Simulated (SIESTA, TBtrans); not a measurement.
# 3 layers of Ni in Cu(111), on the host's in-plane sites (relaxed at zero bias, lead layers held): electron transport, part 3 of 3

Aim: how much does the transmission of 3 layers of Ni in Cu(111), on the host's in-plane sites (relaxed at zero bias, lead layers held) hang on the level of theory, and what does each level cost? The current runs along the third cell vector; the first and last atoms are layers of the leads.

SIESTA 5.4.2 and TBtrans 5.4.2; PBE, numerical atomic orbitals (DZP), PseudoDojo norm-conserving files converted to PSML; other levels are named step by step (the session's first sound run).

So far, conductance (G₀): step 5 (T(E) at 0 V, case PBE, DZP, periodic) 0.591.

In doubt: a PseudoDojo file used here is known to give poor structures and forces (steps 6, 7), which bears on pressures, cells, forces and phonons.

## (6) Self-consistent junction, 0 V, case basis SZP

This step: PBE, numerical atomic orbitals (SZP), PseudoDojo norm-conserving files converted to PSML; periodic run of the junction (SIESTA 5.4.2).

Changed here: basis SZP. A smaller basis is cheaper as a rule and a larger one more complete; the conductance shows what that is worth. The electrode was run again at this level first.

Contents of DEV.fdf:

```
SystemLabel DEV
NumberOfAtoms 15
NumberOfSpecies 2
%block ChemicalSpeciesLabel
  1 29 Cu
  2 28 Ni
%endblock ChemicalSpeciesLabel
LatticeConstant 1.0 Ang
%block LatticeVectors
  2.573869 0.000000 0.000000
  1.286934 2.229036 0.000000
  0.000000 0.000000 30.920117
%endblock LatticeVectors
AtomicCoordinatesFormat Ang
%block AtomicCoordinatesAndAtomicSpecies
  0.000000 0.000000 1.050777 1
  1.286934 0.743012 3.152332 1
  2.573869 1.486024 5.253887 1
  0.000467 0.000270 7.282738 1
  1.288702 0.744031 9.322696 1
  2.572558 1.485267 11.394765 1
  -0.000481 -0.000278 13.465098 2
  1.286956 0.743024 15.457009 2
  2.573732 1.485944 17.447821 2
  -0.001113 -0.000635 19.512305 1
  1.287886 0.743561 21.586924 1
  2.572980 1.485511 23.632758 1
  0.000000 0.000000 25.666229 1
  1.286934 0.743012 27.767784 1
  2.573869 1.486024 29.869339 1
%endblock AtomicCoordinatesAndAtomicSpecies
%block DM.InitSpin
  7 0.70
  8 0.70
  9 0.70
%endblock DM.InitSpin
XC.Functional GGA
XC.Authors PBE
PAO.BasisSize SZP
PAO.EnergyShift 0.01 Ry
PAO.SplitNorm 0.15
Mesh.Cutoff 300 Ry
ElectronicTemperature 300 K
Spin polarized
MaxSCFIterations 200
SCF.MustConverge true
SCF.DM.Tolerance 0.0001
SCF.H.Tolerance 0.001 eV
SCF.Mixer.Method Pulay
SCF.Mixer.Weight 0.05
SCF.Mixer.History 10
WriteMullikenPop 1
%block kgrid.MonkhorstPack
  10 0 0 0.0
  0 10 0 0.0
  0 0 2 0.0
%endblock kgrid.MonkhorstPack
%block TS.Elecs
  Left
  Right
%endblock TS.Elecs
%block TS.Elec.Left
  HS ELEC.TSHS
  DM-init bulk
  chemical-potential Left
  semi-inf-direction -A3
  electrode-position 1
  bulk true
  Eta 0.0001 eV
  Out-of-core true
  tbt.Out-of-core false
%endblock TS.Elec.Left
%block TS.Elec.Right
  HS ELEC.TSHS
  DM-init bulk
  chemical-potential Right
  semi-inf-direction +A3
  electrode-position end -1
  bulk true
  Eta 0.0001 eV
  Out-of-core true
  tbt.Out-of-core false
%endblock TS.Elec.Right
%block TS.ChemPots
  Left
  Right
%endblock TS.ChemPots
%block TS.ChemPot.Left
  mu V/2
  contour.eq
    begin
      C-Left
      T-Left
    end
%endblock TS.ChemPot.Left
%block TS.Contour.C-Left
  part circle
  from -130.0 eV + V/2 to -10 kT + V/2
  points 40
  method g-legendre
%endblock TS.Contour.C-Left
%block TS.Contour.T-Left
  part tail
  from prev to inf
  points 10
  method g-fermi
%endblock TS.Contour.T-Left
%block TS.ChemPot.Right
  mu -V/2
  contour.eq
    begin
      C-Right
      T-Right
    end
%endblock TS.ChemPot.Right
%block TS.Contour.C-Right
  part circle
  from -130.0 eV - V/2 to -10 kT - V/2
  points 40
  method g-legendre
%endblock TS.Contour.C-Right
%block TS.Contour.T-Right
  part tail
  from prev to inf
  points 10
  method g-fermi
%endblock TS.Contour.T-Right
TS.Elecs.Neglect.Principal true
TS.Contours.Eq.Pole 2.5 eV
%block TS.Contours.nEq
  neq
%endblock TS.Contours.nEq
%block TS.Contour.nEq.neq
  part line
  from -|V|/2 - 5 kT to |V|/2 + 5 kT
  delta 0.02 eV
  method mid-rule
%endblock TS.Contour.nEq.neq
Diag.ParallelOverK true
SaveElectrostaticPotential true
DM.UseSaveDM true
SolutionMethod diagon
TS.HS.Save true
```

Launch:

```bash
$ OMP_NUM_THREADS=1 mpirun -n 4 siesta DEV.fdf > szp.scf0.out
```

The program printed:

```text
[...]
initatomlists: Number of atoms, orbitals, and projectors:     15   195   270
siesta: k-grid: Number of k-points = 116
Attempting to read DM from file... Failed...
InitMesh: MESH = 24 x 24 x 324 = 186624
[...]
iscf     Eharris(eV)        E_KS(eV)     FreeEng(eV)     dDmax    Ef(eV) dHmax(eV)
[...]
scf:   47   -75588.049923   -75588.049924   -75588.067677  0.000011 -1.483062  0.003694
   scf:   48   -75588.049913   -75588.049918   -75588.067677  0.000064 -1.483028  0.002233
   scf:   49   -75588.049899   -75588.049909   -75588.067678  0.000110 -1.482978  0.001311
   scf:   50   -75588.049909   -75588.049909   -75588.067678  0.000085 -1.482996  0.000891
[...]
SCF Convergence by DM+H criterion
max |DM_out - DM_in|         :     0.0000847540
max |H_out - H_in|      (eV) :     0.0008910440
SCF cycle converged after 50 iterations
siesta:         Total =  -75588.049909
siesta:         Fermi =      -1.482996
Job completed
```

Run time: 95 s. Hardware: 4 MPI ranks of AMD EPYC 7R13 (Zen 3), shared host; peak memory 0.82 GiB.

This step gave:

- free energy: -75588.0677 eV
- Fermi energy: -1.483 eV
- orbitals: 195

Mulliken moment by atom:

```csv
atom,Mulliken moment (μB)
Cu1,-0.006
Cu2,-0.007
Cu3,-0.011
Cu4,-0.004
Cu5,-0.001
Cu6,-0.036
Ni7,0.587
Ni8,0.724
Ni9,0.586
Cu10,-0.035
Cu11,-0.001
Cu12,-0.004
Cu13,-0.011
Cu14,-0.006
Cu15,-0.006
```

## (7) Transmission at zero bias, case basis SZP

This step: PBE, numerical atomic orbitals (SZP), PseudoDojo norm-conserving files converted to PSML; Hamiltonian of the periodic cell between leads' self-energies (TBtrans 5.4.2).

Contents of TBT.fdf:

```
TS.Voltage 0 eV
TBT.HS DEV.TSHS
%block TBT.k
  20 0 0 0.0
  0 20 0 0.0
  0 0 1 0.0
%endblock TBT.k
%block TBT.Contour.line
  from -1.02 eV to 1.02 eV
  delta 0.04 eV
  method mid-rule
%endblock TBT.Contour.line
TBT.T.Bulk true
TBT.DOS.Gf true
TBT.T.Eig 0
TBT.Elecs.Eta 0.0001 eV
%include DEV.fdf
```

Launch:

```bash
$ OMP_NUM_THREADS=1 mpirun -n 4 tbtrans TBT.fdf > szp.tbt0.out
```

The program printed:

```text
[set-up: chosen lines alone; mixer, timer, moment and ruler lines and repeats of a warning are left out throughout]
                           *  WELCOME TO TBtrans  *
reinit: Reading from file TBT.fdf
reinit: System Label: DEV
tbt: Number of transport k-points = 202
tbt: Electronic temperature (reference)             =  300.0000 K
tbt: No applied bias
tbt:           >> Electrodes <<
tbt: >> Left
tbt:   Chemical shift                               =    0.000000 eV
tbt:   Electronic temperature                       =  300.000000 K
[...]
Left principal cell is perfect!
 Right principal cell is perfect!
Region (9): [A]-device
  [ 4 -- 12 ]
  [ 1 -- 3 ]
  [ 4 -- 6 ]
  [ 13 -- 15 ]
  [ 10 -- 12 ]
Region (4): [TRI] device region
tbt: [memory] sum of electrode and sparse: 3.090 MB
tbt: Estimated file size of DEV.TBT_UP.nc: 7.792 MB
[...]
Currents (ensure entire Fermi function window):
Left -> Right, V [V] / I [A]:  0.00000     V /  0.00000     A
Left -> Right, V [V] / P [W]:  0.00000     V /  0.00000     W
[...]
tbt: Estimated file size of DEV.TBT_DN.nc: 7.792 MB
[...]
Currents (ensure entire Fermi function window):
Left -> Right, V [V] / I [A]:  0.00000     V /  0.00000     A
Left -> Right, V [V] / P [W]:  0.00000     V /  0.00000     W
```

It took 37 s on 4 MPI ranks; peak memory 0.27 GiB.

Numbers from this step:

```
transmission of spin up   : 0.6423
transmission of spin down : 0.5656
conductance               : 0.6039 G₀
conductance per area      : 8.16e14 S/m²
```

Each spin. The transmission by energy, zero at the Fermi level:

```csv
energy (eV),up,down
-1.000,0.424,0.259
-0.960,0.450,0.265
-0.880,0.554,0.274
-0.840,0.545,0.285
-0.800,0.557,0.289
-0.760,0.586,0.325
-0.720,0.560,0.331
-0.680,0.573,0.367
-0.640,0.520,0.434
-0.560,0.531,0.454
-0.520,0.567,0.437
-0.440,0.581,0.406
-0.400,0.573,0.429
-0.360,0.583,0.474
-0.280,0.599,0.554
-0.240,0.621,0.580
-0.200,0.631,0.588
-0.120,0.645,0.627
-0.080,0.649,0.643
-0.040,0.649,0.618
0.000,0.642,0.566
0.040,0.649,0.483
0.080,0.677,0.478
0.120,0.692,0.525
0.200,0.693,0.554
0.240,0.696,0.516
0.280,0.699,0.518
0.360,0.702,0.570
0.400,0.705,0.581
0.440,0.707,0.591
0.520,0.722,0.611
0.560,0.729,0.619
0.640,0.751,0.625
0.680,0.752,0.619
0.720,0.750,0.622
0.800,0.754,0.662
0.840,0.755,0.671
0.880,0.756,0.674
0.960,0.759,0.672
1.000,0.759,0.666
```

The conductance is 0.604 G0, 2.2 % over that of the case PBE, DZP, periodic. Per area that is a resistance of 0.00123 Ω µm².

## (8) The ladder of levels

This step: transmission of one junction over levels of basis, functional and code, with cost (SIESTA post-processed).

The levels are set side by side. They share one geometry, unless a row names other leads, so they differ by the settings that each row names.

Times from shared hosts. Ladder, by row:

```csv
level,program,"T at E_F, sum over listed spins",conductance (G0),r.m.s. of T(E) from the first row,"core-minutes, all zero-bias steps"
"PBE, DZP, periodic",TBtrans,1.183,0.5906,0,18.25
basis SZP,TBtrans,1.208,0.6039,0.03435,9.73
```

1e-10 stands for smaller values and for energies where a level's lead has no channel. Transmission against energy, zero at the Fermi level:

```csv
energy (eV),"PBE, DZP, periodic",basis SZP
-1.000,0.691,0.684
-0.960,0.701,0.715
-0.880,0.881,0.828
-0.840,0.906,0.830
-0.800,0.876,0.846
-0.720,0.928,0.892
-0.680,1.01,0.939
-0.640,1.01,0.954
-0.560,0.995,0.985
-0.520,0.999,1.00
-0.440,1.02,0.987
-0.400,1.05,1.00
-0.360,1.08,1.06
-0.280,1.18,1.15
-0.240,1.23,1.20
-0.200,1.19,1.22
-0.120,1.26,1.27
-0.080,1.28,1.29
-0.040,1.22,1.27
0.000,1.18,1.21
0.040,1.12,1.13
0.080,1.13,1.16
0.120,1.19,1.22
0.200,1.22,1.25
0.240,1.21,1.21
0.280,1.21,1.22
0.360,1.26,1.27
0.400,1.29,1.29
0.440,1.30,1.30
0.520,1.32,1.33
0.560,1.33,1.35
0.640,1.29,1.38
0.680,1.30,1.37
0.720,1.32,1.37
0.800,1.39,1.42
0.840,1.40,1.43
0.880,1.41,1.43
0.960,1.41,1.43
1.000,1.41,1.42
```

## (9) Outcome

- conductance, PBE, DZP, periodic: 0.591 G₀
- conductance, basis SZP: 0.604 G₀
- largest force component left on a free atom in the relaxation shown, at its settings: 0.0545 eV/Å

In words: The conductance is 0.591 G0 by PBE, DZP, periodic and spans 0.591 (PBE, DZP, periodic) to 0.604 G0 (basis SZP) over the 2 levels of the ladder counted here; side tests aren't counted. So the choice hardly matters here. In the case PBE, DZP, periodic the junction passes 74 % of what the lead's channels allow. Its spin polarisation (up − down)/(up + down) at the Fermi level is 6.9 %, and it runs from -0.68 to 14 % within 0.08 eV. Among rungs that give a conductance the cost spans 9.7 to 18 core-minutes on shared hosts, where costs within about 30 % count as alike and the number of cycles enters too; among the ladder's rungs the cheapest within 10 % of the conductance by PBE, DZP, periodic is basis SZP, a match at the Fermi level that need not hold over the whole curve. The transverse mesh and the energy step were not refined, so the conductance is not shown to be converged. The film keeps the host's in-plane lattice and layer stacking, a strained phase that need not be stable. Of the session's 8 records, 1 is not shown: repeated electrode runs and relaxations, cycles of the same form as earlier ones, some side tests of settings, or summaries that rest on unsound runs.

[Logs are printed without paths, hosts, clocks, repeated set-up lines and the standing remarks that a program may print on its own settings, such as how far it seeks lower states.]

[Hosts, paths, dates, database ids (printed as entryN), source tags and the programs' standing remarks are cut or masked in the printed files.]

[The hand estimate by Mott's formula is printed only where it lies within 25 % of the full integral.]
